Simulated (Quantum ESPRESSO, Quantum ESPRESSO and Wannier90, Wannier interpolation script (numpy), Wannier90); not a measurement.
**2H RuFBr monolayer: anomalous Hall and Nernst conductivities from Wannier functions**

Aim: the intrinsic anomalous Hall and Nernst conductivities of 2H RuFBr monolayer, and how far they are converged.

Calculated with Quantum ESPRESSO and Wannier90; PBE with U = 2 eV on Ru, plane waves, spinors with spin–orbit coupling; Wannier interpolation.

Report form: the programs' logs are mostly left out.

## 1. The starting structure

The cell holds 3 atoms: 1 Ru, 1 F and 1 Br. Its edges and angles: a = 2.988 Å, b = 2.988 Å, c = 15.950 Å, α = 90.0°, β = 90.0°, γ = 120.0°. own sheet built from covalent radii, 13 A of vacuum; start for a relaxation. Vacuum lies along c.

 

## 2. Coarse relaxation

The built sheet is only a guess, so atoms and in-plane cell are relaxed first, cheaply: no spin–orbit coupling and a coarse mesh. The height of the cell is held.

Contents of relax.in:

```
&control
  calculation = 'vc-relax', prefix = 'w', outdir = './tmp', pseudo_dir = './pseudo', forc_conv_thr = 2e-03, etot_conv_thr = 1e-5, nstep = 45
/
&system
  ibrav = 0, nat = 3, ntyp = 3
  ecutwfc = 76
  occupations = 'smearing', smearing = 'fd', degauss = 0.003675
  nspin = 2
  starting_magnetization(1) = 0.188
/
&electrons
  conv_thr = 1e-09, mixing_beta = 0.4, electron_maxstep = 100
/
&ions
/
&cell
  cell_dofree = '2Dxy', press_conv_thr = 2.0
/
CELL_PARAMETERS angstrom
 2.9875300000 0.0000000000 0.0000000000
 -1.4937650000 2.5872770000 0.0000000000
 0.0000000000 0.0000000000 15.9500000000
ATOMIC_SPECIES
 Ru 1.0 Ru.upf
 F 1.0 F.upf
 Br 1.0 Br.upf
ATOMIC_POSITIONS crystal
 Ru 0.0000000000 0.0000000000 0.5201315600
 F 0.3333333300 0.6666666700 0.5822796600
 Br 0.3333333300 0.6666666700 0.3975887800
K_POINTS automatic
 6 6 1 0 0 0
HUBBARD ortho-atomic
 U Ru-4d 2.0
```

Launch:

```sh
$ OMP_NUM_THREADS=1 mpirun -n 4 pw.x -nk 4 -in relax.in > relax.out
```

It took 97 s on 4 MPI ranks of AMD EPYC 9R45, shared host; 6.4 min of CPU time.

Over 12 geometries the lattice constant goes from 2.988 to 3.308 Å and the thickness between the outer atoms from 2.95 to 3.15 Å; the total force ends at 0.0031 eV/Å.

## 3. Relaxation

A finer mesh and a tighter force limit carry the relaxation on; a new start also renews the basis for the changed cell.

Contents of relax.in:

```
&control
  calculation = 'vc-relax', prefix = 'w', outdir = './tmp', pseudo_dir = './pseudo', forc_conv_thr = 4e-04, etot_conv_thr = 1e-5, nstep = 45
/
&system
  ibrav = 0, nat = 3, ntyp = 3
  ecutwfc = 76
  occupations = 'smearing', smearing = 'fd', degauss = 0.003675
  nspin = 2
  starting_magnetization(1) = 0.188
/
&electrons
  conv_thr = 1e-09, mixing_beta = 0.4, electron_maxstep = 100
/
&ions
/
&cell
  cell_dofree = '2Dxy', press_conv_thr = 0.5
/
CELL_PARAMETERS angstrom
 3.3081915106 0.0000000000 0.0000000000
 -1.6540957553 2.8649778887 0.0000000000
 0.0000000000 0.0000000000 15.9500000000
ATOMIC_SPECIES
 Ru 1.0 Ru.upf
 F 1.0 F.upf
 Br 1.0 Br.upf
ATOMIC_POSITIONS crystal
 Ru -0.0000000000 -0.0000000000 0.5126914191
 F 0.3333333333 0.6666666667 0.5924526941
 Br 0.3333333333 0.6666666667 0.3948558867
K_POINTS automatic
 8 8 1 0 0 0
HUBBARD ortho-atomic
 U Ru-4d 2.0
```

It took 1.8 min on 4 MPI ranks; 7.4 min of CPU time.

Over 12 geometries the lattice constant goes from 3.308 to 3.465 Å and the thickness between the outer atoms from 3.15 to 3.02 Å; the total force ends at 0.009 eV/Å.

## 4. The state with spin–orbit coupling

Anomalous and spin Hall currents need spin–orbit coupling here, so the states are spinors from the start. The run fixes the density and the energy scale for the windows of the Wannier step. With the coupling on, the direction of the moments lowers the symmetry and decides which components may be finite.

Starting order: parallel moments, majority spin along (0.00, 0.00, 1.00).

Contents of scf.in:

```
&control
  calculation = 'scf', prefix = 'w', outdir = './tmp', pseudo_dir = './pseudo'
/
&system
  ibrav = 0, nat = 3, ntyp = 3
  ecutwfc = 71
  occupations = 'smearing', smearing = 'fd', degauss = 0.003675
  nbnd = 39
  noncolin = .true., lspinorb = .true.
  starting_magnetization(1) = 0.188, angle1(1) = 0.0000, angle2(1) = 0.0000
/
&electrons
  conv_thr = 1e-09, mixing_beta = 0.4, mixing_mode = 'plain', electron_maxstep = 100
/
CELL_PARAMETERS angstrom
 3.46534661 0.00000000 0.00000000
 -1.73267331 3.00107820 0.00000000
 0.00000000 0.00000000 15.95000000
ATOMIC_SPECIES
 Ru 1.0 Ru.upf
 F 1.0 F.upf
 Br 1.0 Br.upf
ATOMIC_POSITIONS crystal
 Ru -0.00000000 -0.00000000 0.51304213
 F 0.33333333 0.66666667 0.58800549
 Br 0.33333333 0.66666667 0.39895238
K_POINTS automatic
 7 7 1 0 0 0
HUBBARD ortho-atomic
 U Ru-4d 2.0
```

Launch:

```sh
$ OMP_NUM_THREADS=1 mpirun -n 4 pw.x -nk 4 -in scf.in > scf.out
```

It took 34 s on 4 MPI ranks.

This step gave:

- Fermi energy: -1.334 eV
- magnetization: 0, 0, 3.97 μB
- absolute magnetization: 3.98 μB

Spin moment in the sphere by atom:

```
atom  x (μB)  y (μB)  z (μB)  size
 Ru1    0.00    0.00    2.81  2.81
  F2    0.00    0.00    0.19  0.19
 Br3    0.00    0.00    0.29  0.29
```

The run ends ferromagnetic, in the typed pattern.

## 5. States along a path

A path that lies mostly off the mesh serves as the test of the interpolation.

Contents of bands.in:

```
&control
  calculation = 'bands', prefix = 'w', outdir = './tmp', pseudo_dir = './pseudo', verbosity = 'low'
/
&system
  ibrav = 0, nat = 3, ntyp = 3
  ecutwfc = 71
  occupations = 'smearing', smearing = 'fd', degauss = 0.003675
  nbnd = 39
  noncolin = .true., lspinorb = .true.
  starting_magnetization(1) = 0.188, angle1(1) = 0.0000, angle2(1) = 0.0000
/
&electrons
  conv_thr = 1e-09, mixing_beta = 0.4, mixing_mode = 'plain', electron_maxstep = 100, diago_full_acc = .true.
/
CELL_PARAMETERS angstrom
 3.46534661 0.00000000 0.00000000
 -1.73267331 3.00107820 0.00000000
 0.00000000 0.00000000 15.95000000
ATOMIC_SPECIES
 Ru 1.0 Ru.upf
 F 1.0 F.upf
 Br 1.0 Br.upf
ATOMIC_POSITIONS crystal
 Ru -0.00000000 -0.00000000 0.51304213
 F 0.33333333 0.66666667 0.58800549
 Br 0.33333333 0.66666667 0.39895238
K_POINTS crystal_b
4
 0.00000000 0.00000000 0.00000000 10
 0.50000000 -0.00000000 0.00000000 10
 0.33333333 0.33333333 0.00000000 10
 0.00000000 0.00000000 0.00000000 10
HUBBARD ortho-atomic
 U Ru-4d 2.0
```

Launch:

```sh
$ OMP_NUM_THREADS=1 mpirun -n 4 pw.x -nk 4 -in bands.in > bands.out
```

Elapsed: 33 s, on 4 MPI ranks.

## 6. States on the Wannier mesh

This interface needs every point of a uniform mesh, without symmetry, and many empty states for the outer window.

Contents of nscf.in:

```
&control
  calculation = 'nscf', prefix = 'w', outdir = './tmp', pseudo_dir = './pseudo', verbosity = 'low'
/
&system
  ibrav = 0, nat = 3, ntyp = 3
  ecutwfc = 71
  occupations = 'smearing', smearing = 'fd', degauss = 0.003675
  nbnd = 102
  noncolin = .true., lspinorb = .true.
  starting_magnetization(1) = 0.188, angle1(1) = 0.0000, angle2(1) = 0.0000
  nosym = .true., noinv = .true.
/
&electrons
  conv_thr = 1e-09, mixing_beta = 0.4, mixing_mode = 'plain', electron_maxstep = 100, diago_full_acc = .true.
/
CELL_PARAMETERS angstrom
 3.46534661 0.00000000 0.00000000
 -1.73267331 3.00107820 0.00000000
 0.00000000 0.00000000 15.95000000
ATOMIC_SPECIES
 Ru 1.0 Ru.upf
 F 1.0 F.upf
 Br 1.0 Br.upf
ATOMIC_POSITIONS crystal
 Ru -0.00000000 -0.00000000 0.51304213
 F 0.33333333 0.66666667 0.58800549
 Br 0.33333333 0.66666667 0.39895238
K_POINTS crystal
25
 0.0000000000 0.0000000000 0.0000000000 0.04000000
 0.0000000000 0.2000000000 0.0000000000 0.04000000
 0.0000000000 0.4000000000 0.0000000000 0.04000000
 ... (the rest of the uniform mesh)
HUBBARD ortho-atomic
 U Ru-4d 2.0
```

Launch:

```sh
$ OMP_NUM_THREADS=1 mpirun -n 4 pw.x -nk 4 -in nscf.in > nscf.out
```

It took 2.1 min on 4 MPI ranks.

## 7. The interface to Wannier90

Overlaps between neighbouring points give spreads and the position operator; the spin matrices serve the spin current.

Contents of pw2wan.in:

```
&inputpp
  outdir = './tmp', prefix = 'w', seedname = 'w'
  write_mmn = .true., write_amn = .true., write_spn = .true., spn_formatted = .true.
/
```

Launch:

```sh
$ OMP_NUM_THREADS=1 mpirun -n 4 pw2wannier90.x -in pw2wan.in > pw2wannier90.out
```

Wall time 18 s (4 MPI ranks).

## 8. Wannier90

The subspace is chosen for smoothness across the zone with the frozen states kept; with no localisation steps the functions are the projections of the trial orbitals on that subspace.

Contents of w.win:

```
num_wann = 28
num_bands = 94
exclude_bands = 1-8
dis_win_max = 21.29
dis_froz_max = 1.88
dis_num_iter = 40
dis_conv_tol = 1e-7
dis_mix_ratio = 0.8
num_iter = 0
conv_tol = 1e-6
conv_window = 4
num_print_cycles = 50
guiding_centres = true
spinors = true
spn_formatted = true
write_u_matrices = true
begin projections
f=-0.000000,-0.000000,0.513042:s;d
f=0.333333,0.666667,0.588005:s;p
f=0.333333,0.666667,0.398952:s;p
end projections
begin unit_cell_cart
ang
 3.46534661 0.00000000 0.00000000
 -1.73267331 3.00107820 0.00000000
 0.00000000 0.00000000 15.95000000
end unit_cell_cart
begin atoms_frac
Ru -0.00000000 -0.00000000 0.51304213
F 0.33333333 0.66666667 0.58800549
Br 0.33333333 0.66666667 0.39895238
end atoms_frac
mp_grid = 5 5 1
begin kpoints
 0.0000000000 0.0000000000 0.0000000000
 0.0000000000 0.2000000000 0.0000000000
 0.0000000000 0.4000000000 0.0000000000
 ... (the rest of the uniform mesh)
end kpoints
```

Launch:

```sh
$ OMP_NUM_THREADS=1 mpirun -n 4 wannier90.x w > wannier90.out
```

Wannier90's subspace iteration was stopped at its cap, which is common practice; the check of the interpolation is the first test of the model.

Numbers from this step:

```
gauge-invariant spread : 23.82 Å²
diagonal spread        : 0.03957 Å²
off-diagonal spread    : 6.905 Å²
total spread           : 30.77 Å²
```

## 9. Check of the interpolation

Before any sum the model is held against the path.

Contents of w.win:

```
(the same file with)
geninterp = true
```

Launch:

```sh
$ OMP_NUM_THREADS=1 postw90.x w > geninterp.out
```

Wannier model against the run's bands. The electronic bands at the labelled points (eV, zero at the Fermi level; # counts the bands kept):

```
  point    #15    #16    #17    #18    #19   #20   #21   #22
      Γ  -1.45  -0.69  -0.53  -0.19   1.17  1.34  1.69  1.91
halfway  -1.71  -1.41  -0.88  -0.47   0.87  1.26  1.71  2.22
      M  -2.03  -0.92  -0.85  -0.44   0.75  1.40  2.05  2.46
halfway  -2.06  -0.88  -0.77  -0.53   0.39  1.66  2.09  2.35
      K  -2.07  -0.96  -0.76  -0.14  -0.10  1.83  2.19  2.21
halfway  -1.74  -1.41  -0.86  -0.60   0.79  1.34  1.72  2.29
      Γ  -1.45  -0.69  -0.53  -0.19   1.17  1.34  1.69  1.91
```

The same for DFT:

```
point    #15    #16    #17    #18    #19   #20   #21   #22
    Γ  -1.45  -0.69  -0.53  -0.19   1.17  1.34  1.69  1.91
    M  -2.03  -0.95  -0.86  -0.43   0.74  1.41  2.04  2.47
    K  -2.06  -0.95  -0.72  -0.16  -0.08  1.82  2.20  2.22
    Γ  -1.45  -0.69  -0.53  -0.19   1.17  1.34  1.69  1.91
```

Numbers from this step:

```yaml
miss_along_the_path_near_the_fermi_energy_r_m_s: 0.0095 eV
miss_along_the_path_near_the_fermi_energy_largest: 0.0377 eV
```

(Part 1 of 2 ends here.)

[Logs and program files are shortened in this print: banners, set-up blocks, solver, clock and traceback lines can be left out without a mark of their own.]

[Logs are printed without paths, hosts, clocks, repeated set-up lines and the standing remarks that a program may print on its own settings, such as how far it seeks lower states.]

[Hosts, paths, dates, database ids (printed as entryN), source tags and the programs' standing remarks are cut or masked in the printed files.]

[Where a cell is said to come from a database of computed structures, the database is the Materials Project.]

[Lattice constants of own cells that a recipe calls measured were typed without a cited source.]

[This study's Quantum ESPRESSO runs used version 7.5.]
